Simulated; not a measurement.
# Thickness series of a Pt/BeO/Rh junction, part 5 of 5

Wanted: T(E), the conductance and its decay constant for Pt/BeO/Rh. The lower electrode is Pt fcc(111), the upper one Rh fcc(111); the barrier is BeO wurtzite(0001) (whole bilayers). In the first transport cell, after relaxation, the nearest pair of electrode and barrier is Pt–O at 2.21 Å, along the normal, at the lower face and Rh–Be at 2.49 Å, along the normal, at the upper one. All share a net of side 2.807 Å, which strains the lower electrode by +0.0 %, the upper one by +3.6 % and the barrier by +3.6 %, against typed lattice constants near PBE's. The first steps treat the bulk electrodes alone.

PBE DFT, plane waves, PAW files (the session's first sound run).

So far, transmission at the Fermi level (a spin, zone mean): step 5 (the open system: T(E)) 3.0e-4; step 6 (conductance on a fine mesh, atomic planes in the barrier 4, gap between the …) 0.0290; step 7 (conductance, 24 atoms) 2.5e-4. Also channels of the lower lead: step 5 1.83; step 7 1.78.

**10. Decay with thickness**

This step: Fit of the logarithm of the conductance against the barrier's thickness, from PBE DFT, plane waves, PAW files.

No new run: the logarithm is fitted against the thickness.

Numbers from this step:

```
decay constant of the conductance : 1.06 Å⁻¹
r.m.s. misfit of ln G             : 0.06
```

From the end points alone, β = ln(3.28e+13 / 3.34e+09) / 8.68 Å = 9.19 / 8.68 Å = 1.06 Å⁻¹.

**11. A check of the settings, 24 atoms**

This step: PBE DFT, plane waves, PAW files; ballistic transmission by layer matching between semi-infinite leads; changed: output.transmission.kpoints = null, output.transmission.kmesh = [8, 8, 1].

System of this step: Pt/BeO/Rh. The cell holds 24 atoms: 8 Pt, 4 O, 4 Be and 8 Rh. Cell: a = 2.807 Å, b = 2.807 Å, c = 56.880 Å, α = 90.0°, β = 90.0°, γ = 120.0°. Regions: left electrode, 8 atoms (8 Pt); barrier, 8 atoms (4 O and 4 Be); right electrode, 8 atoms (8 Rh). Vacuum lies along c.

The setting was drawn as a possible misstep, on purpose. Where the input is shown as a difference, that is against the step before, not the twin.

input.yaml

```yaml
crystal:
  lattice:
    - [2.807, 0.0, 0.0]
    - [-1.4035, 2.4309333084, 0.0]
    - [0.0, 0.0, 56.8796862853]
  atoms:
    - { symbol: Pt, position: [0.66666667, 0.33333333, 0.1230667828] }
    - { symbol: Pt, position: [0.0, 0.0, 0.1634034617] }
    - { symbol: Pt, position: [0.33333333, 0.66666667, 0.2037401405] }
    - { symbol: Pt, position: [0.66666667, 0.33333333, 0.2440768194] }
    - { symbol: Pt, position: [0.0, 0.0, 0.2844134982] }
    - { symbol: Pt, position: [0.33333333, 0.66666667, 0.3247501771] }
    - { symbol: Pt, position: [0.66666667, 0.33333333, 0.3650868559] }
    - { symbol: Pt, position: [0.0, 0.0, 0.4054918671] }
    - { symbol: O, position: [0.0, 0.0, 0.4443593926] }
    - { symbol: Be, position: [0.33333333, 0.66666667, 0.4518846834] }
    - { symbol: O, position: [0.33333333, 0.66666667, 0.4817934029] }
    - { symbol: Be, position: [0.0, 0.0, 0.4901998709] }
    - { symbol: O, position: [0.0, 0.0, 0.5199256317] }
    - { symbol: Be, position: [0.33333333, 0.66666667, 0.5283383542] }
    - { symbol: O, position: [0.33333333, 0.66666667, 0.5581808012] }
    - { symbol: Be, position: [0.0, 0.0, 0.5664208577] }
    - { symbol: Rh, position: [0.0, 0.0, 0.6101338283] }
    - { symbol: Rh, position: [0.33333333, 0.66666667, 0.6479411218] }
    - { symbol: Rh, position: [0.66666667, 0.33333333, 0.686106471] }
    - { symbol: Rh, position: [0.0, 0.0, 0.7242718202] }
    - { symbol: Rh, position: [0.33333333, 0.66666667, 0.7624371695] }
    - { symbol: Rh, position: [0.66666667, 0.33333333, 0.8006025187] }
    - { symbol: Rh, position: [0.0, 0.0, 0.8387678679] }
    - { symbol: Rh, position: [0.33333333, 0.66666667, 0.8769332172] }
kpoints:
  mp_grid: { grid: [12, 12, 1] }
scf:
  occupations: { method: fermi_dirac, width: 0.1 }
  max_iter: 150
hamiltonian:
  xc: pbe
output:
  transmission:
    kmesh: [8, 8, 1]
    e_range: [-2, 3]
    de: 0.1
    leads: [[3, 4], [20, 21]]
  dos: { projected: true, e_range: [-6, 5], de: 0.05 }
  write_potential: true
  write_density: true
  volumetric_format: npy
```

The run is started by

```sh
> dft run input.yaml --threads 4 --pin off --max-ram 10240MiB --backend cpu --events-out ev --progress --plain --runs-dir out
```

Numbers of over 12 decimals in the logs are rounded to 6 here.

The log of the run:

```text
Error: YAML parse error: error: line 40 column 5: invalid length 3, expected a tuple of size 2
  --> <input>:40:5
   |
38 | output:
39 |   transmission:
40 |     kmesh: [8, 8, 1]
   |     ^ invalid length 3, expected a tuple of size 2
41 |     e_range: [-2, 3]
42 |     de: 0.1
   |
```

Elapsed: 0.02 s, on 4 threads of Arm Neoverse V2, shared host; peak memory 0.022 GiB.

The input was rejected at the start.

The program's message: “Error: YAML parse error: error: line 40 column 5: invalid length 3, expected a tuple of size 2”

The change that led to it: output.transmission.kmesh = [8, 8, 1].

**12. A check of the settings, 20 atoms**

This step: PBE DFT, plane waves, PAW files; ballistic transmission by layer matching between semi-infinite leads; changed: output.transmission.leads = null, output.transmission.e_range = [-1, 1], output.transmission.de = 0.035.

System of this step: Pt/BeO/Rh. The cell holds 20 atoms: 8 Pt, 2 O, 2 Be and 8 Rh. Its edges and angles: a = 2.807 Å, b = 2.807 Å, c = 52.535 Å, α = 90.0°, β = 90.0°, γ = 120.0°. Regions: left electrode, 8 atoms (8 Pt); barrier, 4 atoms (2 O and 2 Be); right electrode, 8 atoms (8 Rh). Vacuum lies along c.

This run repeats an earlier one, its twin (the conductance run, 4 atomic planes between the electrodes), with three settings changed (output.transmission.e_range, output.transmission.de, output.transmission.leads; files written aside). It is meant to test what the energy window and step decide and whether the program finds a usable lead, or takes the one named. Where the input is shown as a difference, that is against the step before, not the twin.

input.yaml

```yaml
crystal:
  lattice:
    - [2.807, 0.0, 0.0]
    - [-1.4035, 2.4309333084, 0.0]
    - [0.0, 0.0, 52.5347950309]
  atoms:
    - { symbol: Pt, position: [0.66666667, 0.33333333, 0.1332450235] }
    - { symbol: Pt, position: [0.0, 0.0, 0.1769177482] }
    - { symbol: Pt, position: [0.33333333, 0.66666667, 0.2205904729] }
    - { symbol: Pt, position: [0.66666667, 0.33333333, 0.2642631975] }
    - { symbol: Pt, position: [0.0, 0.0, 0.3079359222] }
    - { symbol: Pt, position: [0.33333333, 0.66666667, 0.3516086469] }
    - { symbol: Pt, position: [0.66666667, 0.33333333, 0.3952813715] }
    - { symbol: Pt, position: [0.0, 0.0, 0.4390280799] }
    - { symbol: O, position: [0.0, 0.0, 0.4811101449] }
    - { symbol: Be, position: [0.33333333, 0.66666667, 0.489257815] }
    - { symbol: O, position: [0.33333333, 0.66666667, 0.5216401357] }
    - { symbol: Be, position: [0.0, 0.0, 0.5305616863] }
    - { symbol: Rh, position: [0.0, 0.0, 0.5778899389] }
    - { symbol: Rh, position: [0.33333333, 0.66666667, 0.6188240853] }
    - { symbol: Rh, position: [0.66666667, 0.33333333, 0.6601459005] }
    - { symbol: Rh, position: [0.0, 0.0, 0.7014677157] }
    - { symbol: Rh, position: [0.33333333, 0.66666667, 0.7427895309] }
    - { symbol: Rh, position: [0.66666667, 0.33333333, 0.7841113461] }
    - { symbol: Rh, position: [0.0, 0.0, 0.8254331613] }
    - { symbol: Rh, position: [0.33333333, 0.66666667, 0.8667549765] }
kpoints:
  mp_grid: { grid: [12, 12, 1] }
scf:
  occupations: { method: fermi_dirac, width: 0.1 }
  max_iter: 150
hamiltonian:
  xc: pbe
output:
  transmission: { kmesh: [36, 36], e_range: [-1, 1], de: 0.035 }
```

The log of the run:

```text
[...]
Crystal: 20 atoms, lattice volume = 358.478 Å³
Basis set: ecut = 420 eV, 7087 PW (Γ)
Bands: 178, of which v1, the nominal top of the filled ones, is band 148 counted from 1 (147 counted from 0)
Symmetry: 6 space group operations
[...]
k-points: 19 of 144 (time reversal used)
[...]
SCF iter   1: F=—  HF=-152732.342179 eV  |F-HF|=—  |Δ(HF+E_count)|=         —  Δρ=6.24e-2  dr2=2.26e3  ethr=1.77e-3  ⟨swp⟩=6.8  Hψ=13280  notcnv=0  defer=113
[...]
SCF iter  12: F=-152729.815631 eV  HF=-152729.815631 eV  |F-HF|=1.68e-8  |Δ(HF+E_count)|=  3.78e-10  Δρ=1.30e-6  dr2=1.90e-8  ethr=3.38e-11  ⟨swp⟩=11.9  Hψ=9909  notcnv=0
SCF 1 converged in 12 iterations: F = -152729.815631 eV  dr2 = 1.90e-8
[...]
transmission: 1550 of 15494 steps passed
transmission: 3099 of 15494 steps passed
[...]
transmission: 15494 of 15494 steps passed
SCF converged after 12 iterations
Free energy (F): -152729.815631 eV
[...]
Internal energy: -152728.911385 eV  (E = F + TS)
E sigma→0 (E₀):  -152729.363508 eV
Entropy (-TS):   -0.904246 eV (-45.212 meV/atom)
Fermi energy:    13.882907 eV
[...]
--- Band table (eV; the first three rows and the last of 19) ---
  k-point 0: bands = [... 144 lower, 12.8964, 12.9000, 12.9000, 13.0299, 13.0299, 13.1048, 13.1048, 13.3001, ... 26 higher]
  k-point 1: bands = [... 144 lower, 12.9022, 12.9043, 12.9128, 12.9627, 13.0883, 13.1157, 13.1812, 13.2261, ... 26 higher]
  k-point 2: bands = [... 144 lower, 12.6625, 12.7836, 12.8485, 12.9433, 12.9940, 13.0354, 13.1465, 13.3349, ... 26 higher]
  k-point 18: bands = [... 144 lower, 13.8264, 13.9461, 14.0136, 14.0320, 14.0842, 14.2310, 14.2455, 14.2749, ... 26 higher]
--- Transmission ---
  basis      : 61 plane waves across, 86 finite elements along
  points     : 127, standing for a mesh of 36 x 36
[...]
filled         : 24.5 meV over the level at which it is neutral
    channels       : 1.666667e0 a spin
[...]
slowest decay  : 0.0217 /Å at (0.0000, 0.0000)
[...]
filled         : 19.0 meV under the level at which it is neutral
    channels       : 1.833333e0 a spin
[...]
slowest decay  : 0.0301 /Å at (0.4167, 0.1667)
  junction   : crystal 0 to crystal 1, 15.73 to 37.24 Å
    transmission   : 3.007417e-2 a spin
[...]
resistance     : 2.9938e-2 Ω µm² beyond half of each lead's own
  junction   : crystal 0 to crystal 0, 15.73 to 65.97 Å
    transmission   : 3.537326e-12 a spin
[...]
resistance     : 2.3877e7 Ω µm² beyond half of each lead's own
  junction   : crystal 1 to crystal 0, 39.41 to 65.97 Å
    transmission   : 5.563921e-11 a spin
[...]
resistance     : 1.6425e7 Ω µm² beyond half of each lead's own
  junction   : crystal 1 to crystal 1, 39.41 to 89.77 Å
    transmission   : 5.946249e-12 a spin
[...]
resistance     : 2.1487e7 Ω µm² beyond half of each lead's own
```

The job ended after 12 min (4 threads; peak memory 1.9 GiB).

This number moved little. The conductance is 3.3e13 S/m² against 3.3e13 S/m² in the twin: no change within 1 %, at 4.3 times the CPU time.

The two runs compared:

```
                                           quantity  this run  sound run  difference
transmission at the Fermi level (a spin, zone mean)  0.030074   0.029048     0.00103
                         channels of the lower lead    1.6667     1.7770      -0.110
                         channels of the upper lead    1.8333     1.8056      0.0278
     ballistic conductance of the lower lead (S/m²)  1.947e15   1.947e15      1.0e11
     ballistic conductance of the upper lead (S/m²)  2.068e15   2.068e15      1.0e11
                        junction conductance (S/m²)  3.286e13   3.279e13      6.9e10
   resistance-area product beyond the leads (Ω um²)  0.029938   0.030002     -6.4e-5
```

One result that differs is the channels of the lower lead, 1.67 against 1.78.

**13. What came out**

```
1/G at 7.3 Å gap  : 0.0305 Ω um²
1/G at 16.0 Å gap : 299 Ω um²
decay constant β  : 1.06 Å⁻¹
```

In words: A fit of ln G against d gives β = 1.1 Å⁻¹, and step by step the slopes are 1.09 and 1.03 Å⁻¹. They agree within a fifth, so G falls as one exponential, by a factor of ten every 2.2 Å. At the Fermi level the layers of the barrier in the wide-window run (8 planes) hold from 1.3e-4 to 0.070 states an eV and atom. A semilocal functional narrows gaps, which tends to make the decay too slow. The program's largest error estimate on these conductances is 42 %, from the leads' potential steps, in the run that gave 2.9e11 S/m². No spin-orbit coupling, phonons, disorder or image charges enter; the interfaces are ordered, one cell wide and lattice-matched by strain. Semilocal gaps are too small, which can bring a band edge of the barrier nearer to the Fermi level than it is.

[Logs are printed without paths, hosts, clocks, repeated set-up lines and the standing remarks that a program may print on its own settings, such as how far it seeks lower states.]

[Hosts, paths, dates, database ids (printed as entryN), source tags and the programs' standing remarks are cut or masked in the printed files.]
